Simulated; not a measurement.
# The 1T-PtTe2 bilayer (AA) under a gate, part 3 of 4

How does the 1T-PtTe2 bilayer (AA) take up charge from its gate?

Plane-wave DFT, PBE-D3(BJ), built-in PAW.

So far. Step 6 (Gated layer, added electrons 6×10¹³ per cm²): Against the uncharged case this takes +3.94 V.

## (7) Gated layer, added electrons 10×10¹³ per cm²

input.yaml

```yaml
crystal:
  lattice:
    - [4.0091514137, 0.0, 0.0]
    - [-2.0045757068, 3.4720269719, 0.0]
    - [0.0, 0.0, 46.1754488008]
  atoms:
    - { symbol: Te, position: [0.6666666667, 0.3333333333, 0.4136397262] }
    - { symbol: Pt, position: [0.0, 0.0, 0.4442262848] }
    - { symbol: Te, position: [0.3333333333, 0.6666666667, 0.4736417273] }
    - { symbol: Te, position: [0.6666666667, 0.3333333333, 0.5263582727] }
    - { symbol: Pt, position: [0.0, 0.0, 0.5557737152] }
    - { symbol: Te, position: [0.3333333333, 0.6666666667, 0.5863602738] }
  periodic: [true, true, false]
  symmetry: { detect: true }
total_charge: -0.139199
kpoints:
  mp_grid: { grid: [42, 42, 1] }
  band_path:
    path: [[0, 0, 0], [0.5, 0, 0], [0.33333333, 0.33333333, 0], [0, 0, 0]]
    npoints: 16
hamiltonian:
  xc: pbe
  dispersion: d3bj
scf:
  occupations: { method: fermi_dirac, width: 0.02585 }
  convergence: { dr2_threshold: 1.0e-10 }
output:
  forces: true
  eigenvalues: true
  write_potential: true
  write_density: true
  volumetric_format: npy
external_charges:
  - { charge: 0, barrier: 10, axis: 3, height: 30.575, sigma: 0.25 }
  - { charge: 0.139199, axis: 3, height: 32.075, sigma: 0.5 }
```

Launch:

```console
$ dft run input.yaml --threads 4 --pin off --max-ram 16384MiB --backend cpu --events-out ev --progress --plain --runs-dir out
```

Numbers of over 12 decimals in the logs are rounded to 6 here.

The log of the run:

```text
[...]
Crystal: 6 atoms, lattice volume = 642.757 Å³
Basis set: ecut = 420 eV, 12635 PW (Γ), exchange–correlation on 54×54×640 points (8 copies of the dense FFT grid, shifted against one another)
Bands: 61, of which v1, the nominal top of the filled ones, is band 50 counted from 1 (49 counted from 0)
Symmetry: 6 space group operations
k-points: 169 of 1764 (time reversal used)
[...]
--- Band table (eV; the first three rows and the last of 169) ---
  k-point 0: bands = [... 46 lower, -2.0133, -1.5573, -1.5573, -0.8039, 0.2986, 0.2986, 0.9563, 0.9563, ... 7 higher]
  k-point 1: bands = [... 46 lower, -2.0189, -1.5855, -1.5603, -0.7655, 0.2448, 0.2858, 0.9034, 0.9510, ... 7 higher]
  k-point 2: bands = [... 46 lower, -2.0360, -1.6679, -1.5697, -0.6795, 0.1133, 0.2497, 0.7585, 0.9353, ... 7 higher]
  k-point 168: bands = [... 46 lower, -3.6065, -3.6005, -3.1017, -3.0195, -1.0685, -0.9865, 0.4320, 0.4661, ... 7 higher]
[key lines of the parts left out:]
SCF converged after 14 iterations
Free energy (F): -52970.863453 eV
Fermi energy:    -1.006714 eV
```

Elapsed: 5.4 min, on 4 threads of Arm Neoverse V2, shared host; peak memory 4.2 GiB.

Against the uncharged case this takes +6.42 V.

## (8) Gated layer, added electrons -1×10¹³ per cm²

Edit input.yaml of step 7 so:

```diff
@@ -14,3 +14,3 @@
   symmetry: { detect: true }
-total_charge: -0.139199
+total_charge: 0.01392
 kpoints:
@@ -34,2 +34,2 @@
   - { charge: 0, barrier: 10, axis: 3, height: 30.575, sigma: 0.25 }
-  - { charge: 0.139199, axis: 3, height: 32.075, sigma: 0.5 }
+  - { charge: -0.01392, axis: 3, height: 32.075, sigma: 0.5 }
```

The log of the run:

```text
[...]
Crystal: 6 atoms, lattice volume = 642.757 Å³
Basis set: ecut = 420 eV, 12635 PW (Γ), exchange–correlation on 54×54×640 points (8 copies of the dense FFT grid, shifted against one another)
Bands: 60, of which v1, the nominal top of the filled ones, is band 50 counted from 1 (49 counted from 0)
Symmetry: 6 space group operations
k-points: 169 of 1764 (time reversal used)
[...]
--- Band table (eV; the first three rows and the last of 169) ---
  k-point 0: bands = [... 46 lower, -5.5209, -5.0667, -5.0667, -4.2307, -3.2032, -3.2032, -2.5552, -2.5552, ... 6 higher]
  k-point 1: bands = [... 46 lower, -5.5266, -5.0932, -5.0696, -4.1982, -3.2554, -3.2159, -2.6075, -2.5604, ... 6 higher]
  k-point 2: bands = [... 46 lower, -5.5441, -5.1702, -5.0791, -4.1269, -3.3810, -3.2519, -2.7511, -2.5761, ... 6 higher]
  k-point 168: bands = [... 46 lower, -7.1195, -7.1192, -6.5579, -6.5492, -4.5031, -4.4955, -3.0237, -3.0192, ... 6 higher]
[key lines of the parts left out:]
SCF converged after 13 iterations
Free energy (F): -52970.641193 eV
Fermi energy:    -4.535411 eV
```

It took 5.1 min on 4 threads; peak memory 4.1 GiB; 20 min of CPU time.

Electronic bands along the path, in eV, zero at the Fermi level:

```
  point  band 47  band 48  band 49  band 50  band 51  band 52  band 53  band 54
      Γ    -0.99    -0.53    -0.53     0.30     1.33     1.33     1.98     1.98
halfway    -1.66    -1.54    -1.16    -0.57    -0.01     0.87     1.32     1.80
      M    -3.09    -2.74    -2.47    -1.47     0.58     0.86     1.48     1.98
halfway    -2.81    -2.43    -2.07    -1.63     0.39     0.62     0.89     1.81
      K    -2.58    -2.58    -2.02    -2.01     0.03     0.04     1.51     1.52
halfway    -1.69    -1.61    -1.41    -0.76     0.41     0.66     0.73     1.79
      Γ    -0.99    -0.53    -0.53     0.30     1.33     1.33     1.98     1.98
```

Against the uncharged case this takes -0.68 V.

## (9) Gated layer, added electrons -3×10¹³ per cm²

Edit input.yaml of step 8 so:

```diff
@@ -14,3 +14,3 @@
   symmetry: { detect: true }
-total_charge: 0.01392
+total_charge: 0.04176
 kpoints:
@@ -34,2 +34,2 @@
   - { charge: 0, barrier: 10, axis: 3, height: 30.575, sigma: 0.25 }
-  - { charge: -0.01392, axis: 3, height: 32.075, sigma: 0.5 }
+  - { charge: -0.04176, axis: 3, height: 32.075, sigma: 0.5 }
```

The log of the run:

```text
[...]
Crystal: 6 atoms, lattice volume = 642.757 Å³
Basis set: ecut = 420 eV, 12635 PW (Γ), exchange–correlation on 54×54×640 points (8 copies of the dense FFT grid, shifted against one another)
Bands: 60, of which v1, the nominal top of the filled ones, is band 50 counted from 1 (49 counted from 0)
Symmetry: 6 space group operations
k-points: 169 of 1764 (time reversal used)
[...]
--- Band table (eV; the first three rows and the last of 169) ---
  k-point 0: bands = [... 46 lower, -6.1944, -5.7384, -5.7384, -4.8910, -3.8750, -3.8750, -3.2270, -3.2270, ... 6 higher]
  k-point 1: bands = [... 46 lower, -6.2002, -5.7646, -5.7414, -4.8594, -3.9270, -3.8877, -3.2793, -3.2323, ... 6 higher]
  k-point 2: bands = [... 46 lower, -6.2177, -5.8401, -5.7508, -4.7903, -4.0521, -3.9236, -3.4227, -3.2480, ... 6 higher]
  k-point 168: bands = [... 46 lower, -7.7945, -7.7937, -7.2363, -7.2074, -5.1787, -5.1527, -3.6928, -3.6810, ... 6 higher]
[key lines of the parts left out:]
SCF converged after 13 iterations
Free energy (F): -52970.490425 eV
Fermi energy:    -5.215025 eV
```

The job ended after 5.4 min (4 threads; peak memory 4.1 GiB).

The electronic bands at the labelled points (eV, zero at the Fermi level):

```
  point  band 47  band 48  band 49  band 50  band 51  band 52  band 53  band 54
      Γ    -0.98    -0.52    -0.52     0.32     1.34     1.34     1.99     1.99
halfway    -1.65    -1.53    -1.15    -0.54     0.01     0.87     1.34     1.81
      M    -3.08    -2.72    -2.46    -1.46     0.60     0.87     1.50     1.99
halfway    -2.80    -2.42    -2.06    -1.62     0.40     0.63     0.90     1.83
      K    -2.58    -2.58    -2.02    -1.99     0.04     0.06     1.52     1.53
halfway    -1.69    -1.60    -1.40    -0.74     0.42     0.67     0.75     1.80
      Γ    -0.98    -0.52    -0.52     0.32     1.34     1.34     1.99     1.99
```

Against the uncharged case this takes -2.04 V.

## (10) Gated layer, added electrons -6×10¹³ per cm²

Edit input.yaml of step 9 so:

```diff
@@ -14,3 +14,3 @@
   symmetry: { detect: true }
-total_charge: 0.04176
+total_charge: 0.083519
 kpoints:
@@ -29,2 +29,3 @@
   eigenvalues: true
+  dos: { projected: true, e_range: [-3, 3], de: 0.01 }
   write_potential: true
@@ -32,4 +33,5 @@
   volumetric_format: npy
+  elf: true
 external_charges:
   - { charge: 0, barrier: 10, axis: 3, height: 30.575, sigma: 0.25 }
-  - { charge: -0.04176, axis: 3, height: 32.075, sigma: 0.5 }
+  - { charge: -0.083519, axis: 3, height: 32.075, sigma: 0.5 }
```

The log of the run:

```text
[...]
Crystal: 6 atoms, lattice volume = 642.757 Å³
Basis set: ecut = 420 eV, 12635 PW (Γ), exchange–correlation on 54×54×640 points (8 copies of the dense FFT grid, shifted against one another)
Bands: 60, of which v1, the nominal top of the filled ones, is band 50 counted from 1 (49 counted from 0)
Symmetry: 6 space group operations
k-points: 169 of 1764 (time reversal used)
[...]
--- Band table (eV; the first three rows and the last of 169) ---
  k-point 0: bands = [... 46 lower, -7.2202, -6.7596, -6.7596, -5.8965, -4.8979, -4.8979, -4.2482, -4.2482, ... 6 higher]
  k-point 1: bands = [... 46 lower, -7.2260, -6.7850, -6.7625, -5.8662, -4.9497, -4.9106, -4.3003, -4.2535, ... 6 higher]
  k-point 2: bands = [... 46 lower, -7.2436, -6.8582, -6.7720, -5.8004, -5.0738, -4.9464, -4.4434, -4.2692, ... 6 higher]
  k-point 168: bands = [... 46 lower, -8.8199, -8.8165, -8.2684, -8.2069, -6.2075, -6.1526, -4.7106, -4.6878, ... 6 higher]
[key lines of the parts left out:]
SCF converged after 14 iterations
Free energy (F): -52970.197712 eV
Fermi energy:    -6.253110 eV
```

It took 5.5 min on 4 threads; peak memory 4.1 GiB; 22 min of CPU time.

The density of states has structure finer than the step of the table below, so its rows give means over 0.1 eV, whole bins alone (the curve runs from -3 to 2 eV). Peaks (eV: height): -2.88: 7.60, -2.08: 10.3, -1.51: 8.01, -1.43: 6.79, 0.19: 8.17, 0.87: 13.9, 1.67: 7.95.

Density of states against energy, zero at the Fermi level; means over each step:

```
energy (eV)  density of states (states/eV a cell)
       -2.9                                  5.69
       -2.8                                  5.73
       -2.7                                  4.54
       -2.6                                  4.75
       -2.5                                  5.02
       -2.4                                  5.09
       -2.3                                  4.59
       -2.2                                  4.39
       -2.1                                  7.22
       -2.0                                  5.31
       -1.9                                  3.93
       -1.8                                  3.92
       -1.7                                  3.95
       -1.6                                  4.41
       -1.5                                  5.25
       -1.4                                  5.92
       -1.3                                  4.44
       -1.2                                  3.53
       -1.1                                  3.01
       -1.0                                  2.82
       -0.9                                  2.49
       -0.8                                  2.36
       -0.7                                  2.29
       -0.6                                  1.97
       -0.5                                  2.61
       -0.4                                 0.642
       -0.3                                 0.383
       -0.2                                 0.306
       -0.1                                 0.264
        0.0                                  1.58
        0.1                                  2.72
        0.2                                  5.50
        0.3                                  4.43
        0.4                                  3.73
        0.5                                  3.03
        0.6                                  3.71
        0.7                                  3.95
        0.8                                  5.68
        0.9                                  5.13
        1.0                                  2.20
        1.1                                  3.00
        1.2                                  3.83
        1.3                                  5.43
        1.4                                  5.13
        1.5                                  4.24
        1.6                                  3.48
        1.7                                  5.98
        1.8                                  5.85
        1.9                                  2.67
```

Against the uncharged case this takes -4.12 V.

## (11) Gated layer, added electrons -10×10¹³ per cm²

Edit input.yaml of step 10 so:

```diff
@@ -14,3 +14,3 @@
   symmetry: { detect: true }
-total_charge: 0.083519
+total_charge: 0.139199
 kpoints:
@@ -36,2 +36,2 @@
   - { charge: 0, barrier: 10, axis: 3, height: 30.575, sigma: 0.25 }
-  - { charge: -0.083519, axis: 3, height: 32.075, sigma: 0.5 }
+  - { charge: -0.139199, axis: 3, height: 32.075, sigma: 0.5 }
```

The log of the run:

```text
[...]
Crystal: 6 atoms, lattice volume = 642.757 Å³
Basis set: ecut = 420 eV, 12635 PW (Γ), exchange–correlation on 54×54×640 points (8 copies of the dense FFT grid, shifted against one another)
Bands: 60, of which v1, the nominal top of the filled ones, is band 50 counted from 1 (49 counted from 0)
Symmetry: 6 space group operations
k-points: 169 of 1764 (time reversal used)
[...]
--- Band table (eV; the first three rows and the last of 169) ---
  k-point 0: bands = [... 46 lower, -8.6141, -8.1426, -8.1426, -7.2613, -6.2870, -6.2870, -5.6308, -5.6308, ... 6 higher]
  k-point 1: bands = [... 46 lower, -8.6199, -8.1669, -8.1457, -7.2327, -6.3385, -6.2996, -5.6828, -5.6362, ... 6 higher]
  k-point 2: bands = [... 46 lower, -8.6375, -8.2360, -8.1553, -7.1713, -6.4615, -6.3352, -5.8254, -5.6520, ... 6 higher]
  k-point 168: bands = [... 46 lower, -10.2120, -10.1958, -9.6679, -9.5588, -7.6049, -7.5091, -6.0905, -6.0526, ... 6 higher]
[key lines of the parts left out:]
SCF converged after 15 iterations
Free energy (F): -52969.680434 eV
Fermi energy:    -7.679660 eV
```

The job ended after 5.8 min (4 threads; peak memory 4.1 GiB; 23 min of CPU time).

Against the uncharged case this takes -6.97 V.

## (12) The series together

This step: plane-wave DFT, PBE-D3(BJ), built-in PAW; charging by gates.

The potential behind each gate is read from every run and counted from the uncharged case.

Voltage on the gate against the layer's Fermi level, from the uncharged case. The gate voltage by added electrons:

```
added electrons (10¹³ per cm²)  gate voltage (V)
                        -10.00             -6.97
                         -6.00             -4.12
                         -3.00             -2.04
                         -1.00            -0.675
                          0.00                 0
                          1.00             0.670
                          3.00              1.99
                          6.00              3.94
                         10.00              6.42
```

Charge step over voltage step between neighbouring densities. The total capacitance by added electrons:

```
added electrons (10¹³ per cm²)  total capacitance (µF/cm²)
                         -8.00                        2.25
                         -4.50                        2.31
                         -2.00                        2.35
                         -0.50                        2.37
                          0.50                        2.39
                          2.00                        2.42
                          4.50                        2.48
                          8.00                        2.58
```

Work function of the face away from the gate. The work function of the far face by added electrons:

```
added electrons (1e13 /cm²)  work function of the far face (eV)
                     -10.00                                4.23
                      -6.00                                4.22
                      -3.00                                4.23
                      -1.00                                4.23
                       0.00                                4.24
                       1.00                                4.24
                       3.00                                4.25
                       6.00                                4.26
                      10.00                                4.27
```

By hand: 10¹³ electrons per cm² are 0.001 e/Å², which by Gauss's law end a field of 0.181 V/Å. At 10×10¹³ holes per cm² the field towards a gate is 1.810 V/Å, which over the 5 Å from the outer atoms would drop 9.05 V; the run needs 6.97 V.

(Continued in part 4 of 4.)

[Logs are printed without paths, hosts, clocks, repeated set-up lines and the standing remarks that a program may print on its own settings, such as how far it seeks lower states.]

[Hosts, paths, dates, database ids (printed as entryN), source tags and the programs' standing remarks are cut or masked in the printed files.]

[Maps of the electrostatic potential energy from the program leave out the sawtooth potential of an applied field or a dipole correction, so their vacuum need not be flat; planar profiles and work functions include it.]
